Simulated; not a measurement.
# Phonon-limited resistivity of Cu2W in the AlB2 type, part 3 of 5

Wanted: the electron–phonon coupling λ, α²F(ω) and the phonon-limited resistivity of Cu2W in the AlB2 type, on meshes from cheap to dear.

DFT PBE, scalar-relativistic, plane waves, PAW; PAW set soft_1.

So far. Step 4 (Relaxing tightly for phonons): The largest force is now zero by symmetry and the largest stress component 0.0042 GPa, small enough for phonons. Step 5 (Phonons by linear response: q 2×2×2, k 4×4×6): Among the solved wavevectors the lowest mode, translations apart, is -76.4 cm⁻¹, imaginary. The relaxed cell has a = 4.215, c = 2.583 Å (conventional setting).

The structure was built from a prototype and need not be the compound's stable phase.

## (6) Phonons by linear response: q 3×3×3, k 6×6×9

An imaginary mode on so few k-points may come from the sampling, so the phonons are repeated with another q and k mesh.

Input file input.yaml:

```yaml
crystal:
  lattice:
    - [4.214958484, 0.0, 0.0]
    - [-2.107479242, 3.650261123, 0.0]
    - [0.0, 0.0, 2.5830558304]
  atoms:
    - { symbol: W, position: [0.0, 0.0, 0.0] }
    - { symbol: Cu, position: [0.3333333333, 0.6666666667, 0.5] }
    - { symbol: Cu, position: [0.6666666667, 0.3333333333, 0.5] }
kpoints:
  mp_grid: { grid: [6, 6, 9] }
hamiltonian:
  xc: pbe
  pseudopotentials: { kind: paw, paw: { folder: soft_1 } }
scf:
  occupations: { method: methfessel_paxton, width: 0.2 }
output:
  eigenvalues: true
phonons:
  method: dfpt
  qmesh: [3, 3, 3]
  temperatures: { t_max: 1000, t_step: 50 }
  qpath:
    path:
      - [[0.0, 0.0, 0.0], [0.5, 0.0, 0.0], [0.33333333, 0.33333333, 0.0], [0.0, 0.0, 0.0], [0.0, 0.0, 0.5], [0.5, 0.0, 0.5], [0.33333333, 0.33333333, 0.5], [0.0, 0.0, 0.5]]
      - [[0.5, 0.0, 0.5], [0.5, 0.0, 0.0]]
      - [[0.33333333, 0.33333333, 0.5], [0.33333333, 0.33333333, 0.0]]
    npoints: 10
```

On the command line:

```
$ dft run input.yaml --threads 4 --pin off --max-ram 12288MiB --backend cpu --events-out ev --progress --plain --runs-dir out
```

Numbers of over 12 decimals in the logs are rounded to 6 here.

What it wrote:

```text
[...]
Crystal: 3 atoms, lattice volume = 39.742 Å³
Basis set: ecut = 420 eV, 783 PW (Γ), exchange–correlation on 60×60×36 points (8 copies of the dense FFT grid, shifted against one another)
Bands: 32, of which v1, the nominal top of the filled ones, is band 26 counted from 1 (25 counted from 0)
Symmetry: 24 space group operations
k-points: 35 of 324
[...]
SCF iter   1: F=—  HF=-23637.002138 eV  |F-HF|=—  |Δ(HF+E_count)|=         —  Δρ=2.11e-1  dr2=1.11e1  ethr=3.10e-3  ⟨swp⟩=4.3  Hψ=3560  notcnv=0
[...]
SCF iter  10: F=-23635.221202 eV  HF=-23635.221202 eV  |F-HF|=1.09e-11  |Δ(HF+E_count)|=  4.73e-11  S|Δr|=    0.00e0  Δρ=1.14e-7  dr2=3.47e-12  ethr=1.00e-12  ⟨swp⟩=5.6  Hψ=5051  notcnv=0
SCF 1 converged in 10 iterations: F = -23635.221202 eV  dr2 = 3.47e-12
[...]
SCF iter   3: F=-23635.221202 eV  HF=-23635.221202 eV  |F-HF|=3.64e-12  |Δ(HF+E_count)|=  7.28e-12  S|Δr|=    0.00e0  Δρ=1.58e-7  dr2=5.70e-12  ethr=1.00e-12  ⟨swp⟩=1.1  Hψ=2393  notcnv=0
SCF 2 converged in 3 iterations: F = -23635.221202 eV  dr2 = 5.70e-12
[...]
SCF converged after 10 iterations
[...]
Free energy (F): -23635.221202 eV
[...]
Internal energy: -23635.219354 eV  (E = F + TS)
E sigma→0 (E₀):  -23635.220740 eV
Entropy (-TS):   -0.001848 eV (-0.616 meV/atom)
Fermi energy:    19.045027 eV
[...]
--- Band table (eV; the first three rows and the last of 35) ---
  k-point 0: bands = [... 22 lower, 16.1483, 16.1483, 16.3902, 16.3902, 22.0960, 22.0960, 23.1883, 23.9818, ... 2 higher]
  k-point 1: bands = [... 22 lower, 16.0723, 16.4854, 16.9508, 16.9508, 20.9353, 20.9353, 23.3094, 25.2346, ... 2 higher]
  k-point 2: bands = [... 22 lower, 15.8885, 17.9479, 17.9479, 18.0095, 19.5406, 19.5406, 23.6925, 25.9571, ... 2 higher]
  k-point 34: bands = [... 22 lower, 16.8969, 16.8969, 17.9540, 17.9540, 19.8109, 21.2602, 22.5747, 22.5747, ... 2 higher]
[...]
ASR residual: 5.839e-5 → 0.000e0 eV/Å²; symmetrization residual: 6.100e-6 eV/Å²
  ASR residual per site (eV/Å²): 3.88e-5 5.84e-5 5.84e-5
  Γ frequencies (cm⁻¹): 0.00 0.00 0.00 50.34 129.82 174.50 174.50 257.34 257.34
--- Phonons (arbitrary-q DFPT): 6 irreducible q on the 3×3×3 mesh ---
[...]
interpolated dispersion: 93 rows × 9 modes
[...]
zero-point energy: 0.090983 eV/cell   skipped modes (ω ≤ 0): 3   left out of the sums: 4.29e-5 of the cell's modes: C_V's classical limit lies that fraction below 3 k_B per atom; for a crystal, a wire or a layer, F and S can be off by more, and a phonons.interpolated_qmesh denser along its periods is the remedy for the sampling
```

The job ended after 2.8 min (4 threads of Arm Neoverse V1, shared host; peak memory 0.92 GiB).

This step gave:

- zero point energy: 0.09098 eV/cell
- share of imaginary modes in the plain interpolation between solved wavevectors: 0
- highest frequency, solved or plainly interpolated: 267.8 cm⁻¹
- Debye temperature (second moment): 322 K

Solved on the 3×3×3 mesh alone; all other wavevectors are interpolated. Phonon branches along the path, in cm⁻¹:

```
    point  branch 1  branch 2  branch 3  branch 4  branch 5  branch 6  branch 7  branch 8  branch 9
        Γ         0         0         0        50       130       174       174       257       257
  halfway        46        63        70        98       123       164       170       251       263
        M        80        98       101       101       110       145       191       237       266
  halfway        85        97        99       101       103       138       203       233       267
        K        95        95        96        98        98       131       222       222       268
  halfway        54        67        75       106       121       159       174       248       264
        Γ         0         0         0        50       130       174       174       257       257
  halfway        70        70       121       157       169       170       170       256       256
        A       122       122       148       148       164       210       214       255       255
  halfway       109       122       143       158       174       206       209       246       258
        L        96       124       139       186       189       191       196       232       260
  halfway       102       120       143       186       190       196       196       226       260
        H       112       112       145       186       194       194       211       211       259
  halfway       108       121       143       161       177       204       207       242       258
        A       122       122       148       148       164       210       214       255       255
jump to L        96       124       139       186       189       191       196       232       260
  halfway        97       112       142       146       152       158       192       232       264
        M        80        98       101       101       110       145       191       237       266
jump to H       112       112       145       186       194       194       211       211       259
  halfway       100       100       138       150       154       154       218       218       262
        K        95        95        96        98        98       131       222       222       268
```

The phonon branches as a text plot (rows in cm⁻¹):

```
    262 |*******************       ***********   ****************
    251 | ***        ***    ********          ***
    240 |    ***    *               **      **        ***
    229 |       ****                  ***  *     *****
    218 |        **              **      **    **         *******
    206 |       *  *           ******    ********        *
    195 |     **              *      *******     *********
    184 |    *      *        *       ********    ***     **
    173 |****        *********    ****      ***    *       *
    162 |   *        *      ******  *        * **   *       *
    151 |    *      *      *  * ****          ***   *
    139 |     ***  *      *  *     ***********   **************
    128 |***     **   ****           ***         *   **       ***
    117 |   *       **      *   *****   ********* *** **      **
    106 |   ***** ****     *   *    *   ******       ********  **
     95 |    *******          *      ***         ********    ****
     84 |  * ****  **      * *                          *
     73 |   **      ***   * *
     61 | ***       * *  *
     50 |* *         * **
     39 | **          *  * *
     28 |**           **  *
     17 |*             * *
      6 |*              *
         Γ    M   K     Γ       A     L   H    A|L     M|H      K
```

Among the solved wavevectors the lowest mode, translations apart, is 50.3 cm⁻¹, so these are real on this k mesh.

## (7) Resistivity: q 3×3×3, k 6×6×9, scattering 12×12×12

Phonons, couplings and the Boltzmann equation in one run.

input.yaml, as its differences from that of step 6:

```diff
@@ -28 +28,5 @@
     npoints: 10
+  electrical_resistivity:
+    mesh: [12, 12, 12]
+    temperatures: [20.0, 50.0, 77.0, 100.0, 150.0, 200.0, 300.0, 400.0, 600.0, 800.0]
+  superconductivity: { mesh: [12, 12, 12] }
```

What it wrote:

```text
[...]
Crystal: 3 atoms, lattice volume = 39.742 Å³
Basis set: ecut = 420 eV, 783 PW (Γ), exchange–correlation on 60×60×36 points (8 copies of the dense FFT grid, shifted against one another)
Bands: 32, of which v1, the nominal top of the filled ones, is band 26 counted from 1 (25 counted from 0)
Symmetry: 24 space group operations
k-points: 35 of 324
[...]
SCF iter   1: F=—  HF=-23637.002138 eV  |F-HF|=—  |Δ(HF+E_count)|=         —  Δρ=2.11e-1  dr2=1.11e1  ethr=3.10e-3  ⟨swp⟩=4.3  Hψ=3560  notcnv=0
[...]
SCF iter  10: F=-23635.221202 eV  HF=-23635.221202 eV  |F-HF|=1.09e-11  |Δ(HF+E_count)|=  4.73e-11  S|Δr|=    0.00e0  Δρ=1.14e-7  dr2=3.47e-12  ethr=1.00e-12  ⟨swp⟩=5.6  Hψ=5051  notcnv=0
SCF 1 converged in 10 iterations: F = -23635.221202 eV  dr2 = 3.47e-12
[...]
SCF iter   3: F=-23635.221202 eV  HF=-23635.221202 eV  |F-HF|=3.64e-12  |Δ(HF+E_count)|=  7.28e-12  S|Δr|=    0.00e0  Δρ=1.58e-7  dr2=5.70e-12  ethr=1.00e-12  ⟨swp⟩=1.1  Hψ=2393  notcnv=0
SCF 2 converged in 3 iterations: F = -23635.221202 eV  dr2 = 5.70e-12
[...]
SCF iter   1: F=—  HF=-23637.002138 eV  |F-HF|=—  |Δ(HF+E_count)|=         —  Δρ=2.11e-1  dr2=1.11e1  ethr=3.10e-3  ⟨swp⟩=4.3  Hψ=3560  notcnv=0
[...]
SCF iter  10: F=-23635.221202 eV  HF=-23635.221202 eV  |F-HF|=0.00e0  |Δ(HF+E_count)|=  4.73e-11  S|Δr|=    0.00e0  Δρ=1.15e-7  dr2=3.53e-12  ethr=1.00e-12  ⟨swp⟩=2.0  Hψ=3202  notcnv=0
SCF 3 converged in 10 iterations: F = -23635.221202 eV  dr2 = 3.53e-12
[...]
SCF converged after 10 iterations
[...]
Free energy (F): -23635.221202 eV
[...]
Internal energy: -23635.219354 eV  (E = F + TS)
E sigma→0 (E₀):  -23635.220740 eV
Entropy (-TS):   -0.001848 eV (-0.616 meV/atom)
Fermi energy:    19.045027 eV
[...]
--- Band table (eV; the first three rows and the last of 35) ---
  k-point 0: bands = [... 22 lower, 16.1483, 16.1483, 16.3902, 16.3902, 22.0960, 22.0960, 23.1883, 23.9818, ... 2 higher]
  k-point 1: bands = [... 22 lower, 16.0723, 16.4854, 16.9508, 16.9508, 20.9353, 20.9353, 23.3094, 25.2346, ... 2 higher]
  k-point 2: bands = [... 22 lower, 15.8885, 17.9479, 17.9479, 18.0095, 19.5406, 19.5406, 23.6925, 25.9571, ... 2 higher]
  k-point 34: bands = [... 22 lower, 16.8969, 16.8969, 17.9540, 17.9540, 19.8109, 21.2602, 22.5747, 22.5747, ... 2 higher]
[...]
ASR residual: 7.388e-5 → 0.000e0 eV/Å²; symmetrization residual: 1.524e-7 eV/Å²
  ASR residual per site (eV/Å²): 1.84e-5 7.39e-5 7.39e-5
  Γ frequencies (cm⁻¹): 0.00 0.00 0.00 50.34 129.82 174.50 174.50 257.34 257.34
--- Phonons (arbitrary-q DFPT): 6 irreducible q on the 3×3×3 mesh ---
[...]
interpolated dispersion: 93 rows × 9 modes
[...]
--- Electrical resistivity: potentials and phonons of a 3×3×3 supercell ---
  scattering by harmonic phonons alone, with no dipole-dipole term; scattering by other electrons, impurities, surfaces and spin disorder is left out, and so is spin–orbit coupling
  the resistivity is that of a variational response, whose dependence on the energy is improved iteratively
  at the Fermi level of each mesh (of a tensor a third of its trace):
           mesh   spin    states/(eV spin)  plasma energy (eV)         λ      λ_tr    ħω_log (meV)
       12×12×12                     1.6056              5.0016    0.4919    0.5933          14.792
          6×6×6                     1.0403              3.6304    0.3512    0.4361          12.677
          3×3×3                     1.1582              5.5579    0.7041    0.4935           6.517
  resistivity on the deck's mesh, µΩ·cm:
     T (K)       trace/3  mesh converged            xx            yy            zz    lowest order   relaxation time
     20.00     6.2910e-2              no     8.4094e-2     8.4094e-2     2.0543e-2       2.0391e-1         8.0007e-2
     50.00      1.8741e0              no      2.4053e0      2.4053e0     8.1188e-1        2.6591e0          1.9309e0
     77.00      4.9945e0              no      6.3883e0      6.3883e0      2.2068e0        6.0516e0          5.0583e0
    100.00      7.8771e0              no      1.0071e1      1.0071e1      3.4885e0        9.0392e0          7.9418e0
    150.00      1.3920e1              no      1.7791e1      1.7791e1      6.1788e0        1.5312e1          1.3990e1
    200.00      1.9570e1              no      2.4988e1      2.4988e1      8.7351e0        2.1251e1          1.9650e1
    300.00      3.0145e1              no      3.8374e1      3.8374e1      1.3688e1        3.2468e1          3.0253e1
    400.00      4.0229e1              no      5.1044e1      5.1044e1      1.8599e1        4.3174e1          4.0372e1
    600.00      5.9773e1              no      7.5445e1      7.5445e1      2.8430e1        6.3842e1          5.9974e1
    800.00      7.8831e1              no      9.9200e1      9.9200e1      3.8092e1        8.3943e1          7.9036e1
  mean free path at 20 K (of a tensor a third of its trace): 3406 nm by what each carries, 2023 by the Fermi surface alone
  Hall coefficient in a weak field at 20 K (a third of the trace): -2.239e-10 m³/C (how far it moves between the two finest meshes is not known); by each state's relaxation time: -4.650e-10 m³/C; by a constant relaxation time: -3.553e-11 m³/C
[...]
the resistivity times a path that all electrons share, by the Fermi surface of the deck's mesh alone (a third of the trace): 1.081e-15 Ω·m²
  not converged in the mesh (λ; λ_tr; the resistivity at 20 K by 114.00 %; the resistivity at 50 K by 54.47 %; the resistivity at 77 K by 50.06 %; the resistivity at 100 K by 51.84 %; the resistivity at 150 K by 58.40 %; the resistivity at 200 K by 64.26 %; the resistivity at 300 K by 69.43 %; the resistivity at 400 K by 69.34 %; the resistivity at 600 K by 64.60 %; the resistivity at 800 K by 60.78 %): between neigh [...]
  vibrations of 27 cells: unjudged by the run; compare a larger repeat
  the changes of the potential over all sites missed a rigid shift's by 0.00 % (the site terms' by 0.02 %)
  at the force constants' own smearing the fine mesh and the k-points of their solves give squared frequencies that differ by 94.1 % of the larger at the most, at (0, 0, 0)
--- Superconductivity: potentials and phonons of a 3×3×3 supercell ---
           mesh         λ    ħω_log (meV)  μ* declared at (meV)
       12×12×12    0.4919          14.792               17.904
          6×6×6    0.3512          12.677               16.755
          3×3×3    0.7041           6.517               13.627
  λ by the species' shares of the modes' patterns: W 0.2644, Cu 0.2275
  with the Fermi level up to 33.4 meV (the hardest mode) off, states and modes as they are: density of states 1.0082 to 1.9044 /eV of one spin and cell, λ 0.4443 to 0.8340
  transition temperature on the deck's mesh (K), isotropic and anisotropic, restricted to the Fermi surface (FSR) and over the full bandwidth (FBW), and the last with the density of states resolved in a narrower window:
        μ*   McMillan   Allen–Dynes      iso. FSR      iso. FBW    aniso. FSR    aniso. FBW  narrow window
      0.08      2.610         2.673         2.446         2.149         3.355         3.440          3.420
      0.10      1.954         1.997         1.776         1.580         2.684         2.787          2.776
      0.12      1.399         1.427         1.235         1.105         2.124         2.221          2.219
      0.13      1.160         1.182         1.010         0.904         1.883         1.971          1.973
      0.14      0.947         0.964         0.814         0.726         1.666         1.742          1.748
      0.16      0.596         0.606         0.502         0.440         1.298         1.347          1.359
      0.20      0.173         0.175         0.146         0.113         0.788         0.785          0.804
  isotope coefficients −∂ln Tc/∂ln M under μ* = 0.13, the force constants as they are, of the isotropic transitions restricted to the Fermi surface and over the full bandwidth: W 0.248 and 0.210, Cu 0.076 and 0.059
  gaps at the Fermi level over the full bandwidth under μ* = 0.1, 0.697 K: 0.191 to 0.694 meV
[...]
not converged in the mesh (λ, the transition temperature): between neighbouring meshes, the two finest first, λ moves by 28.61 % and 100.48 % and the anisotropic transition temperature over the full bandwidth at μ* = 0.13 by 86.25 % and 648.90 %; converged means that the two finest part by at most 2.00 % and 5.00 %
  vibrations of 27 cells: unjudged by the run; compare a larger repeat
[...]
```

Elapsed: 16 min, on 4 threads; peak memory 6.6 GiB.

Numbers from this step:

```yaml
resistivity_at_300_k: 30.15 μΩ cm, mean of the axes
coupling_constant_lambda: 0.4919
density_of_states_at_the_fermi_level: 1.606 states/eV a spin and cell
log_mean_phonon_energy_omega_log: 14.79 meV
transport_coupling_constant_lambda_tr: 0.5692, 0.5692, 0.6415 (xx, yy, zz)
drude_plasma_energy: 3.696, 3.696, 6.908 eV (xx, yy, zz)
resistivity_times_mean_free_path: 13.21, 13.21, 6.018 × 10⁻¹⁶ Ω m² (xx, yy, zz)
second_moment_phonon_energy_omega: 17.90 meV
```

The Eliashberg function α²F has structure finer than the step of the table below, so its rows give means over 1 meV, whole bins alone (the curve runs from 0.13 to 33.2 meV). Peaks (meV: height): α²F 11.9: 0.440, 14.5: 0.430, 17.6: 0.280, 21.2: 0.211, 22.6: 0.186, 29.1: 0.266, 32.5: 0.439; α²F tr 12.1: 0.551, 14.5: 0.623, 16.3: 0.372, 19.7: 0.297, 22.6: 0.214, 32.5: 0.202.

Eliashberg function α²F against phonon energy; means over each step:

```
phonon energy (meV)      α²F   α²F tr
                  1   2.3e-5   5.2e-5
                  2   5.9e-4  0.00101
                  3  0.00343  0.00559
                  4  0.00881   0.0141
                  5   0.0159   0.0233
                  6   0.0203   0.0265
                  7   0.0235   0.0307
                  8   0.0316   0.0394
                  9   0.0480   0.0561
                 10    0.102    0.126
                 11    0.277    0.330
                 12    0.388    0.477
                 13    0.234    0.295
                 14    0.257    0.363
                 15    0.179    0.266
                 16    0.135    0.273
                 17    0.178    0.310
                 18    0.240    0.282
                 19    0.178    0.222
                 20    0.164    0.220
                 21    0.137    0.159
                 22    0.145    0.167
                 23    0.134    0.128
                 24    0.102   0.0960
                 25   0.0504   0.0508
                 26   0.0156   0.0119
                 27   0.0103  0.00787
                 28   0.0533   0.0437
                 29    0.197   0.0977
                 30    0.117   0.0603
                 31   0.0622   0.0500
                 32    0.267    0.161
```

Resistivity, by row:

```
T (K)  ρ_xx (μΩ cm)     ρ_yy     ρ_zz  ρ by Ziman's lowest order, mean  ρ by relaxation times, mean  within 2 % of the coarser mesh
   20       0.08409  0.08409  0.02054                           0.2039                      0.08001                              no
   50         2.405    2.405   0.8119                            2.659                        1.931                              no
   77         6.388    6.388    2.207                            6.052                        5.058                              no
  100         10.07    10.07    3.489                            9.039                        7.942                              no
  150         17.79    17.79    6.179                            15.31                        13.99                              no
  200         24.99    24.99    8.735                            21.25                        19.65                              no
  300         38.37    38.37    13.69                            32.47                        30.25                              no
  400         51.04    51.04     18.6                            43.17                        40.37                              no
  600         75.44    75.44    28.43                            63.84                        59.97                              no
  800          99.2     99.2    38.09                            83.94                        79.04                              no
```

The run reports squared frequencies that differ by up to 94 % between the solve mesh and the fine mesh. Some states were left unconverged by the eigensolver. By its own test the run is not converged in the mesh. λ = 0.492 and 30.1 μΩ cm at 300 K. The run's own test puts 69 % between its two finest meshes on the component of the resistivity at 300 K that moves most, so it is not converged. By the run's own test λ moves by 29 % between its two finest scattering meshes.

[end of part 3 of 5]

[Logs are printed without paths, hosts, clocks, repeated set-up lines and the standing remarks that a program may print on its own settings, such as how far it seeks lower states.]

[Hosts, paths, dates, database ids (printed as entryN), source tags and the programs' standing remarks are cut or masked in the printed files.]
